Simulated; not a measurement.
Computed results, one entry a study.

**SiPb (model cell, started as layered BN type): from the cell to its phonons**

The structure is hexagonal, space group P6_3/mmc (No. 194). The conventional cell has a = 4.784 Å, b = 4.784 Å, c = 5.798 Å, α = 90.00°, β = 90.00°, γ = 120.00°. Nearest to Pb lie 5 Si at 2.76 to 2.90 Å. Nearest to Si lie 5 Pb at 2.76 to 2.90 Å. Farther neighbours are not listed.

* method: DFT PBEsol, scalar-relativistic, plane waves, PAW
* program: unnamed code
* settings of one run: cutoff 420 eV, 12×12×8 k-mesh, 3×3×2 q-mesh, Methfessel-Paxton occupations, smearing width 0.2 eV
* cost: 2 runs, 6.7 min in all on 4 threads of Intel Xeon 6975P-C (Granite Rapids), shared host (the runs of this entry)
* notes: The structure was built from a prototype and need not be the compound’s stable phase. The program’s warnings: phonon interpolation lacks quadrupole term and vibrations at or below zero. With no gap, or one that is small against the smearing, the frequencies hang on the k mesh and the smearing, most of all near Kohn anomalies. Spin-orbit coupling is left out, which can matter for the heavy elements here. The starting cell was built on a prototype and not taken from a measurement, so the phase need not exist. These are harmonic frequencies at zero temperature: anharmonic shifts, linewidths and thermal expansion are left out.
* space group (within 0.01 Å): P6_3/mmc
* volume per atom: 28.7 Å³
* electronic character: no gap on this mesh
* highest optical mode at the zone centre (no LO-TO term): 251 cm⁻¹
* lowest optical zone-centre mode: 27.6 cm⁻¹
* lowest mode on the q mesh (acoustic modes at Γ apart): 5.3 cm⁻¹
* highest frequency on the path or at a solved wavevector: 253 cm⁻¹
* imaginary modes on the 3×3×2 q mesh: none

No mode is imaginary at the 6 irreducible wavevectors solved, but between them the interpolated path dips to 11.0i cm⁻¹, so stability is not settled. The optical modes at Γ span 28 to 251 cm⁻¹.

[Hosts, paths, dates, database ids (printed as entryN), source tags and the programs' standing remarks are cut or masked in the printed files.]
